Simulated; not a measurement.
## Pt wire along [110], 14 atoms a period: bands by functional and under strain

Aim: is the Pt wire along [110], 14 atoms a period a metal or a semiconductor?

Calculated with an electronic-structure code; DFT PBE, plane waves, PAW; relaxation of a wire's period, in the first sound run; inputs show where later runs differ.

## Step 1: Starting point

The cell holds 14 atoms: 14 Pt. Cell: a = 14.740 Å, b = 15.222 Å, c = 2.807 Å, α = 90.0°, β = 90.0°, γ = 90.0°. Vacuum lies along a and b. The structure's axis is c.

## Step 2: The relaxed wire

Band widths follow the bond lengths, so the wire is relaxed first. The atoms and the third cell vector are free; the box across stays fixed as vacuum. Moments are seeded so that a magnetic state can form if it lies lower. A Fermi-Dirac smearing is set since the result may be a metal. The pressure printed is a third of the stress's trace over the whole box, vacuum included; only the stress along the axis is relaxed.

The input, input.yaml:

```yaml
crystal:
  lattice:
    - [14.74, 0.0, 0.0]
    - [0.0, 15.222, 0.0]
    - [0.0, 0.0, 2.8072139213]
  atoms:
    - { symbol: Pt, position: [0.365332429, 0.684406438, 0.0], spin: 0.48 }
    - { symbol: Pt, position: [0.365332429, 0.499988233, 0.0], spin: 0.48 }
    - { symbol: Pt, position: [0.634667571, 0.684406438, 0.0], spin: 0.48 }
    - { symbol: Pt, position: [0.634667571, 0.499988233, 0.0], spin: 0.48 }
    - { symbol: Pt, position: [0.230664858, 0.40777913, 0.5], spin: 0.48 }
    - { symbol: Pt, position: [0.230664858, 0.592197336, 0.5], spin: 0.48 }
    - { symbol: Pt, position: [0.5, 0.223360925, 0.5], spin: 0.48 }
    - { symbol: Pt, position: [0.5, 0.40777913, 0.5], spin: 0.48 }
    - { symbol: Pt, position: [0.5, 0.592197336, 0.5], spin: 0.48 }
    - { symbol: Pt, position: [0.5, 0.776615541, 0.5], spin: 0.48 }
    - { symbol: Pt, position: [0.769335142, 0.40777913, 0.5], spin: 0.48 }
    - { symbol: Pt, position: [0.769335142, 0.592197336, 0.5], spin: 0.48 }
    - { symbol: Pt, position: [0.365332429, 0.315570028, 0.0], spin: 0.48 }
    - { symbol: Pt, position: [0.634667571, 0.315570028, 0.0], spin: 0.48 }
magnetization:
  spin_polarized: true
kpoints:
  mp_grid: { grid: [1, 1, 29] }
scf:
  occupations: { method: fermi_dirac, width: 0.05 }
hamiltonian:
  xc: pbe
relax:
  cell: { fix: [a, b, alpha, beta, gamma] }
  max_steps: 60
```

Started as:

```bash
dft run input.yaml --threads 4 --pin off --max-ram 16384MiB --backend cpu --events-out ev --progress --plain --runs-dir out
```

Numbers of over 12 decimals in the logs are rounded to 6 here.

What it wrote:

```text
Engine: dft, aarch64-unknown-linux-gnu
Pseudopotentials: kind: paw
Pseudopotential: Pt, paw, valence charge 18, recommended cutoff 420 eV (normal), Pt.paw
Functional definition: PBE
  parameter kappa = 0.804
  parameter beta = 0.066725
  exchange = pbe_x(kappa = kappa, mu = beta*pi^2/3)
  correlation = pbe_c(beta = beta)
Crystal: 14 atoms, lattice volume = 629.861 Å³
Basis set: ecut = 420 eV, 12363 PW (Γ), exchange–correlation on 200×216×40 points (8 copies of the dense FFT grid, shifted against one another)
Bands: 156, of which v1, the nominal top of the filled ones, is band 126 counted from 1 (125 counted from 0)
Symmetry: 8 space group operations
Space group: Pmmm (ITA 47), of the structure as read, at distance tolerance 8.6e-5 Å
Magnetic group: BNS 47.249 (UNI 347), of the structure as read, at distance tolerance 8.6e-5 Å
k-points: 15 of 29
Non-local potential: Pt, projectors of the file, l = 0: 3, l = 1: 2, l = 2: 2, l = 3: 1
PAW form: soft (Blöchl's): semilocal exchange-correlation on the pseudo side does not see the compensation charge
PAW one-centre angular grid: Pt, 590 points (default); XC on 64 Gauss nodes
Initial density: superposition of atomic densities (neutral atoms: chi_scale 0, normalization atom)
Starting moments: Σ|m| = 6.72 μB on 14 of 14 sites
Initial wavefunctions: pseudopotential atomic-orbital guess
Functional: x = pbe(κ = 0.804, μ = 0.219515), c = pbe(β = 0.066725)
SCF iter   1: F=—  HF=-175312.645711 eV  |F-HF|=—  |Δ(HF+E_count)|=         —  Δρ=2.13e-2 (↑1.99e-2 ↓2.13e-2)  dr2=1.07e1  dr2_m=5.40e-2  M=5.243 μB ∫|m|=5.270 μB  β_m=0.30  ethr=3.10e-3  ⟨swp⟩=6.7  Hψ=17553  notcnv=0  defer=201
Mixer restart at iter 1: flushing history
preconditioner: auto → LDOS  [metal: Δε(μ)=0.010 eV  Ē_g=7.065 eV  σ=0.050 eV  W_gap=0.05  n_scr=114 (ndim 8)  ℏωp=17.5 eV  f_vac=0.555  D(μ)=28.47/eV (n_scr^D=266)]
spin=Collinear: LDOS preconditioning applied to the charge; magnetization (m = ρ↑ − ρ↓) channel mixes plain (no charge-response kernel on spin).
SCF iter   2: F=—  HF=-175310.984270 eV  |F-HF|=—  |Δ(HF+E_count)|=    1.66e0  Δρ=1.21e-2 (↑1.10e-2 ↓1.21e-2)  dr2=2.82e0  dr2_m=3.45e-2  M=5.072 μB ∫|m|=5.137 μB  β_m=0.43  ethr=3.10e-3  ⟨swp⟩=2.0  Hψ=7732  notcnv=0  defer=502
SCF iter   3: F=—  HF=-175311.525901 eV  |F-HF|=—  |Δ(HF+E_count)|=   5.42e-1  Δρ=4.28e-3 (↑3.89e-3 ↓4.28e-3)  dr2=2.06e-1  dr2_m=1.27e-2  M=4.711 μB ∫|m|=4.845 μB  β_m=0.57  ethr=1.12e-3  ⟨swp⟩=2.0  Hψ=7148  notcnv=0  defer=502
SCF iter   4: F=—  HF=-175311.841763 eV  |F-HF|=—  |Δ(HF+E_count)|=         —  Δρ=6.59e-3 (↑6.59e-3 ↓6.09e-3)  dr2=2.52e-2  dr2_m=2.20e-1  M=2.240 μB ∫|m|=2.417 μB  β_m=1.00  ethr=8.16e-5  ⟨swp⟩=2.1  Hψ=7706  notcnv=0  defer=501  κ⁻¹=1.3e-2(r=2)
SCF iter   5: F=—  HF=-175311.824497 eV  |F-HF|=—  |Δ(HF+E_count)|=   1.73e-2  Δρ=1.80e-3 (↑1.80e-3 ↓1.29e-3)  dr2=2.38e-2  dr2_m=1.23e-2  M=1.682 μB ∫|m|=1.793 μB  β_m=0.57  ethr=1.98e-5  ⟨swp⟩=2.5  Hψ=8603  notcnv=0  defer=501
SCF iter   6: F=—  HF=-175311.823468 eV  |F-HF|=—  |Δ(HF+E_count)|=   1.03e-3  Δρ=1.25e-3 (↑1.25e-3 ↓1.25e-3)  dr2=3.90e-3  dr2_m=8.65e-3  M=1.457 μB ∫|m|=1.552 μB  β_m=0.67  ethr=9.45e-6  ⟨swp⟩=2.3  Hψ=8310  notcnv=0  defer=501
SCF iter   7: F=—  HF=-175311.824342 eV  |F-HF|=—  |Δ(HF+E_count)|=   8.73e-4  Δρ=1.02e-3 (↑1.02e-3 ↓1.02e-3)  dr2=2.43e-3  dr2_m=5.76e-3  M=1.227 μB ∫|m|=1.305 μB  β_m=0.23  ethr=1.55e-6  ⟨swp⟩=2.9  Hψ=9340  notcnv=0  defer=501
SCF iter   8: F=—  HF=-175311.824399 eV  |F-HF|=—  |Δ(HF+E_count)|=   5.76e-5  Δρ=8.10e-4 (↑8.10e-4 ↓7.99e-4)  dr2=1.17e-4  dr2_m=3.71e-3  M=1.024 μB ∫|m|=1.086 μB  β_m=0.39  ethr=9.64e-7  ⟨swp⟩=2.2  Hψ=7696  notcnv=0  defer=501
SCF iter   9: F=—  HF=-175311.825219 eV  |F-HF|=—  |Δ(HF+E_count)|=   8.20e-4  Δρ=4.35e-4 (↑4.19e-4 ↓4.35e-4)  dr2=4.48e-5  dr2_m=1.05e-3  M=0.557 μB ∫|m|=0.586 μB  β_m=0.63  ethr=4.64e-8  ⟨swp⟩=3.0  Hψ=10773  notcnv=0  defer=501
SCF iter  10: F=—  HF=-175311.825495 eV  |F-HF|=—  |Δ(HF+E_count)|=   2.76e-4  Δρ=1.44e-4 (↑1.27e-4 ↓1.44e-4)  dr2=4.22e-5  dr2_m=8.71e-5  M=0.097 μB ∫|m|=0.099 μB  β_m=0.81  ethr=1.78e-8  ⟨swp⟩=4.0  Hψ=13489  notcnv=0  defer=501
SCF iter  11: F=—  HF=-175311.825338 eV  |F-HF|=—  |Δ(HF+E_count)|=   1.57e-4  Δρ=3.98e-5 (↑3.24e-5 ↓3.98e-5)  dr2=2.83e-5  dr2_m=2.25e-6  M=-0.012 μB ∫|m|=0.013 μB  β_m=0.74  ethr=1.67e-8  ⟨swp⟩=3.0  Hψ=10017  notcnv=0  defer=501
SCF iter  12: F=—  HF=-175311.825337 eV  |F-HF|=—  |Δ(HF+E_count)|=   1.19e-6  Δρ=1.28e-5 (↑1.28e-5 ↓1.17e-5)  dr2=1.91e-6  dr2_m=4.85e-7  M=0.006 μB ∫|m|=0.007 μB  β_m=0.76  ethr=1.12e-8  ⟨swp⟩=2.0  Hψ=6817  notcnv=0  defer=501
SCF iter  13: F=—  HF=-175311.825337 eV  |F-HF|=—  |Δ(HF+E_count)|=   5.82e-7  Δρ=6.21e-6 (↑6.21e-6 ↓5.91e-6)  dr2=3.61e-7  dr2_m=1.59e-7  M=0.006 μB ∫|m|=0.006 μB  β_m=0.73  ethr=7.57e-10  ⟨swp⟩=3.2  Hψ=9339  notcnv=0  defer=501
SCF iter  14: F=—  HF=-175311.825337 eV  |F-HF|=—  |Δ(HF+E_count)|=   9.19e-8  Δρ=2.84e-6 (↑2.84e-6 ↓2.77e-6)  dr2=5.01e-8  dr2_m=4.07e-8  M=0.003 μB ∫|m|=0.003 μB  β_m=0.77  ethr=1.43e-10  ⟨swp⟩=2.2  Hψ=8541  notcnv=0  defer=501
SCF iter  15: F=—  HF=-175311.825337 eV  |F-HF|=—  |Δ(HF+E_count)|=   3.23e-8  Δρ=1.17e-6 (↑1.00e-6 ↓1.17e-6)  dr2=8.23e-9  dr2_m=5.83e-9  M=0.001 μB ∫|m|=0.001 μB  β_m=0.88  ethr=1.99e-11  ⟨swp⟩=2.7  Hψ=9687  notcnv=0  defer=501
SCF iter  16: F=—  HF=-175311.825337 eV  |F-HF|=—  |Δ(HF+E_count)|=   7.19e-9  Δρ=5.00e-7 (↑5.00e-7 ↓4.64e-7)  dr2=9.21e-9  dr2_m=5.31e-10  M=-0.000 μB ∫|m|=0.000 μB  β_m=0.72  ethr=3.26e-12  ⟨swp⟩=3.0  Hψ=10280  notcnv=0  defer=501
SCF iter  17: F=-175311.825337 eV  HF=-175311.825337 eV  |F-HF|=4.37e-10  |Δ(HF+E_count)|=   1.92e-9  Δρ=1.73e-7 (↑1.73e-7 ↓1.52e-7)  dr2=7.01e-10  dr2_m=7.09e-11  M=-0.000 μB ∫|m|=0.000 μB  ethr=3.26e-12  ⟨swp⟩=1.0  Hψ=12890  notcnv=0
WARN: the starting moments were not kept: the SCF closed with an absolute magnetisation of 1.9e-4 μB, where they sum to 6.72 μB in size (14 sites). That is at most 0.1 of that sum. Measured as dr2_m measures the in/out step, that magnetisation stands 1.7e-9 eV from none, at or under the dr2_threshold of 1.0e-7 eV: it is no larger than a step whose dr2_m would equal this threshold. The system may hold no moment; this  [...]
SCF 1 converged in 17 iterations: F = -175311.825337 eV  dr2 = 7.01e-10
  greatest PAW one-centre occupation: 1.000 electrons in one spin orbital (limit 2), on the Pt atom at site 8 (counted from 0), in its partial waves of l = 0
[...]
iter 1 solved again at ethr=9.80e-7 eV; its pass at ethr=3.10e-3 eV (dr2=2.47e-3 eV) is discarded
SCF iter   1: F=—  HF=-175313.000156 eV  |F-HF|=—  |Δ(HF+E_count)|=         —  Δρ=5.36e-5 (↑5.36e-5 ↓5.36e-5)  dr2=2.06e-5  dr2_m=1.13e-10  M=0.000 μB ∫|m|=0.000 μB  β_m=0.65  ethr=9.80e-7  ⟨swp⟩=4.3  Hψ=34512  notcnv=0
preconditioner: auto → LDOS  [metal: Δε(μ)=0.007 eV  Ē_g=7.441 eV  σ=0.050 eV  W_gap=0.03  n_scr=46 (ndim 8)  ℏωp=17.9 eV  f_vac=0.558  D(μ)=22.54/eV (n_scr^D=162)]
spin=Collinear: LDOS preconditioning applied to the charge; magnetization (m = ρ↑ − ρ↓) channel mixes plain (no charge-response kernel on spin).
SCF iter   2: F=—  HF=-175313.000286 eV  |F-HF|=—  |Δ(HF+E_count)|=   1.30e-4  Δρ=1.78e-5 (↑1.78e-5 ↓1.78e-5)  dr2=2.16e-6  dr2_m=8.64e-11  M=0.000 μB ∫|m|=0.000 μB  β_m=0.51  ethr=8.16e-9  ⟨swp⟩=3.0  Hψ=9095  notcnv=0
SCF iter   3: F=—  HF=-175313.000289 eV  |F-HF|=—  |Δ(HF+E_count)|=   2.47e-6  Δρ=8.19e-6 (↑8.19e-6 ↓8.19e-6)  dr2=4.17e-7  dr2_m=5.25e-11  M=0.000 μB ∫|m|=0.000 μB  β_m=0.58  ethr=8.58e-10  ⟨swp⟩=2.5  Hψ=7712  notcnv=0
SCF iter   4: F=—  HF=-175313.000290 eV  |F-HF|=—  |Δ(HF+E_count)|=   9.78e-7  Δρ=1.40e-6 (↑1.40e-6 ↓1.40e-6)  dr2=8.60e-8  dr2_m=2.14e-11  M=0.000 μB ∫|m|=0.000 μB  β_m=0.57  ethr=1.65e-10  ⟨swp⟩=2.0  Hψ=6687  notcnv=0
SCF iter   5: F=—  HF=-175313.000290 eV  |F-HF|=—  |Δ(HF+E_count)|=   6.20e-8  Δρ=7.88e-7 (↑7.69e-7 ↓7.88e-7)  dr2=1.16e-8  dr2_m=1.22e-11  M=0.000 μB ∫|m|=0.000 μB  β_m=0.72  ethr=3.41e-11  ⟨swp⟩=2.0  Hψ=6668  notcnv=0
SCF iter   6: F=—  HF=-175313.000290 eV  |F-HF|=—  |Δ(HF+E_count)|=   2.40e-8  Δρ=2.48e-7 (↑2.27e-7 ↓2.48e-7)  dr2=3.44e-9  dr2_m=4.37e-12  M=0.000 μB ∫|m|=0.000 μB  β_m=0.64  ethr=4.61e-12  ⟨swp⟩=2.7  Hψ=8984  notcnv=0
SCF iter   7: F=—  HF=-175313.000290 eV  |F-HF|=—  |Δ(HF+E_count)|=  5.82e-11  Δρ=8.85e-8 (↑8.06e-8 ↓8.85e-8)  dr2=3.21e-10  dr2_m=1.88e-12  M=0.000 μB ∫|m|=0.000 μB  β_m=0.63  ethr=1.36e-12  ⟨swp⟩=2.0  Hψ=6800  notcnv=0
SCF iter   8: F=—  HF=-175313.000290 eV  |F-HF|=—  |Δ(HF+E_count)|=  2.91e-11  Δρ=3.04e-8 (↑3.04e-8 ↓3.04e-8)  dr2=1.44e-11  dr2_m=6.21e-13  M=0.000 μB ∫|m|=0.000 μB  β_m=0.65  ethr=1.00e-12  ⟨swp⟩=1.4  Hψ=5029  notcnv=0
SCF iter   9: F=-175313.000290 eV  HF=-175313.000290 eV  |F-HF|=1.46e-10  |Δ(HF+E_count)|=    0.00e0  Δρ=1.22e-8 (↑1.02e-8 ↓1.22e-8)  dr2=2.65e-12  dr2_m=6.82e-14  M=0.000 μB ∫|m|=0.000 μB  ethr=1.00e-12  ⟨swp⟩=2.2  Hψ=11921  notcnv=0
the starting moments were not kept: the SCF closed with an absolute magnetisation of 3.6e-6 μB, where they sum to 6.72 μB in size (14 sites). That is at most 0.1 of that sum. Measured as dr2_m measures the in/out step, that magnetisation stands 6.2e-13 eV from none, at or under the dr2_threshold of 1.4e-10 eV: it is no larger than a step whose dr2_m would equal this threshold.
SCF 7 converged in 9 iterations: F = -175313.000290 eV  dr2 = 2.65e-12
relax step   7: F+E_penalty+E_count = -175313.00028959 eV  Δ(F+E_penalty+E_count) = +5.664e-3 eV  max|allowed force component| = 3.900e-3 eV/Å  Δτ_max = 0.0000 Å  P = -0.005 GPa  Ω = 603.458 Å³  fix = [a, b, alpha, beta, gamma]  reactions: a -0.012, b -0.020 GPa  stress off target by 1.76e-2 GPa on what of the cell is left free  SCF on the basis re-selected at this cell (its energy is not comparable with the rows above)  (9 SCF iters)
basis re-selected at this cell: Δ(F+E_penalty+E_count) = +5.664e-3 eV, ΔP = +0.008 GPa vs the last step (what re-selecting the basis moved, of the pressure what is left beyond the Pulay correction that the steps carried, after the strain that the cell walked since its last selection, with what the two solves' SCF thresholds leave and, on support functions, any second-order correction that the steps lacked; it is no measure of the basis error at this ecutwfc). The dense FFT grid was sized anew with the basis: this SCF ran on 100×108×18 points, the steps before it on 100×108×20, so part of this shift can come from that change (see relax.cell in the input reference). [rest of the remark cut]
SCF converged after 9 iterations
Magnetization: 0.0000 μB (126.0000 up, 126.0000 down)
Absolute magnetization: 0.0000 μB (∫|ρ↑−ρ↓|, with the PAW one-centre terms)
Spin contamination: 0.0000 ħ² per cell (⟨S²⟩ above its minimum at these occupations)
Per-site moments (μB) at R_I (Å): [(1.5155713962068635e-7, 1.109436), (4.472609268091248e-7, 1.109436), (1.5155713955813932e-7, 1.109436), (4.4726092687628366e-7, 1.109436), (1.9341771157610427e-7, 1.109436), (1.934177117437759e-7, 1.109436), (8.306655601500769e-8, 1.101803), (3.7695018242833654e-7, 1.101803), (3.7695018273498835e-7, 1.101803), (8.306655643177419e-8, 1.101803), (1.9341771150184534e-7, 1.109436), (1.934177115481324e-7, 1.109436), (1.5155713935503673e-7, 1.109436), (1.515571392332054e-7, 1.109436)]
Free energy (F): -175313.000290 eV
Harris-Foulkes:  -175313.000290 eV  (|F-HF|=1.46e-10)
Internal energy: -175312.817137 eV  (E = F + TS)
E sigma→0 (E₀):  -175312.908713 eV
Entropy (-TS):   -0.183152 eV (-13.082 meV/atom)
Fermi energy:    4.528461 eV
--- Per-component energies (eV) ---
  E_band       = -6422.988232
  E_kinetic    = 8919.350757
  E_local      = -176087.558763  (includes V_loc(G=0)·N_el)
  E_nonlocal   = 2805.417665
  E_hartree    = 83104.002597
  E_xc         = -3652.749230
  E_vxc        = -4222.180139  (∫ρ·V_xc dr)
  E_paw        = -132359.662547  (= ΣΔE_a)
  E_vpaw       = -4046.025280  (= ΣTr[D̂ρ^β])
  E_aug_tail   = 0.002609  (compensation charges beyond the density's cutoff)
  E_ewald      = 41958.379775
  E_smearing   = -0.183152  (= −TS)
  E_closure    = -0.000000  (closes the sum)
  Σ components = -175313.000290   (vs F -175313.000290, Δ=0.00e0)
--- Forces (eV/Å), atoms counted from 1 ---
  atom   1  Pt    -0.00035398     0.00066568     0.00000000
  atom   2  Pt    -0.00390015     0.00000000     0.00000000
  atom   3  Pt     0.00035398     0.00066568     0.00000000
  atom   4  Pt     0.00390015     0.00000000     0.00000000
  atom   5  Pt    -0.00271445     0.00010566     0.00000000
  atom   6  Pt    -0.00271445    -0.00010566     0.00000000
  atom   7  Pt     0.00000000    -0.00183783     0.00000000
  atom   8  Pt     0.00000000     0.00027546     0.00000000
  atom   9  Pt     0.00000000    -0.00027546     0.00000000
  atom  10  Pt     0.00000000     0.00183783     0.00000000
  atom  11  Pt     0.00271445     0.00010566     0.00000000
  atom  12  Pt     0.00271445    -0.00010566     0.00000000
  atom  13  Pt    -0.00035398    -0.00066568     0.00000000
  atom  14  Pt     0.00035398    -0.00066568     0.00000000
  max |Σ_I F_I| component: 1.08e-19 eV/Å
--- Stress (GPa, compression-positive) ---
       -0.012423       0.000000       0.000000
        0.000000      -0.020312       0.000000
        0.000000       0.000000       0.017607
  P = ⅓ Tr σ = -0.0050 GPa (-0.050 kbar)
--- Relaxed structure (6 steps of the walk, 6 accepted, 1 SCFs on fresh bases) ---
  F+E_penalty+E_count = -175313.00028959 eV   max|allowed force component| = 3.900e-3 eV/Å   (the final SCF, on the basis selected at the relaxed cell)
  cell:  # Å, volume = 603.4584 Å³
    - [14.74, 0.0, 0.0]
    - [0.0, 15.222, 0.0]
    - [0.0, 0.0, 2.689541]
  atoms:
    - { symbol: Pt, position: [0.359477, 0.693704, 0.0] }
    - { symbol: Pt, position: [0.366156, 0.499988, 0.0] }
    - { symbol: Pt, position: [0.640523, 0.693704, 0.0] }
    - { symbol: Pt, position: [0.633844, 0.499988, 0.0] }
    - { symbol: Pt, position: [0.238981, 0.406959, 0.500000] }
    - { symbol: Pt, position: [0.238981, 0.593017, 0.500000] }
    - { symbol: Pt, position: [0.5, 0.234511, 0.500000] }
    - { symbol: Pt, position: [0.5, 0.409983, 0.500000] }
    - { symbol: Pt, position: [0.5, 0.589994, 0.500000] }
    - { symbol: Pt, position: [0.5, 0.765466, 0.500000] }
    - { symbol: Pt, position: [0.761019, 0.406959, 0.500000] }
    - { symbol: Pt, position: [0.761019, 0.593017, 0.500000] }
    - { symbol: Pt, position: [0.359477, 0.306272, 0.0] }
    - { symbol: Pt, position: [0.640523, 0.306272, 0.0] }
```

Run time: 8 min. Hardware: 4 threads of Arm Neoverse V2, shared host; peak memory 3.2 GiB.

Relaxation path:

| step | energy less that of the first step (eV) | largest force component (eV/Å) | pressure (GPa) | volume (Å³) |
| --- | --- | --- | --- | --- |
| 1 | 0.0000 | 1.1393 | -4.20 | 629.86 |
| 2 | -0.9248 | 0.6021 | 2.69 | 599.13 |
| 3 | -1.1662 | 0.1387 | -0.43 | 604.65 |
| 4 | -1.1771 | 0.0782 | -0.03 | 603.31 |
| 5 | -1.1800 | 0.0234 | 0.04 | 603.26 |
| 6 | -1.1806 | 0.0039 | -0.01 | 603.46 |
| 7* | -1.1750 | 0.0039 | -0.01 | 603.46 |

Relaxation steps marked * repeat the geometry before them on a plane-wave basis chosen anew for their cell, so energy and pressure can jump there.

Forces are held to the 8 operations that the run works with; a distortion that breaks them can't arise in this run.

| cell as run | before | after | change |
| --- | --- | --- | --- |
| c (Å) | 2.807 | 2.690 | -4.2 % |

The atoms that moved most (Å, along periodic axes as changes of fractional coordinates times the final cell, across vacuum about the mean position):

| atom | dx | dy | dz | length |
| --- | --- | --- | --- | --- |
| Pt7 | 0.000 | 0.170 | 0.000 | 0.170 |
| Pt10 | 0.000 | -0.170 | 0.000 | 0.170 |
| Pt1 | -0.086 | 0.142 | 0.000 | 0.166 |
| Pt13 | -0.086 | -0.142 | 0.000 | 0.166 |
| Pt3 | 0.086 | 0.142 | 0.000 | 0.166 |
| Pt14 | 0.086 | -0.142 | 0.000 | 0.166 |
| Pt11 | -0.123 | -0.012 | 0.000 | 0.123 |
| Pt12 | -0.123 | 0.012 | 0.000 | 0.123 |

This step gave:

| Item | Value |
| --- | --- |
| energy at zero smearing | -175312.9087 eV |
| cell length along the wire | 2.690 Å |

The cell's length comes to 2.690 Å with no moment.

[end of part 1 of 4]

[Logs are printed without paths, hosts, clocks, repeated set-up lines and the standing remarks that a program may print on its own settings, such as how far it seeks lower states.]

[Hosts, paths, dates, database ids (printed as entryN), source tags and the programs' standing remarks are cut or masked in the printed files.]
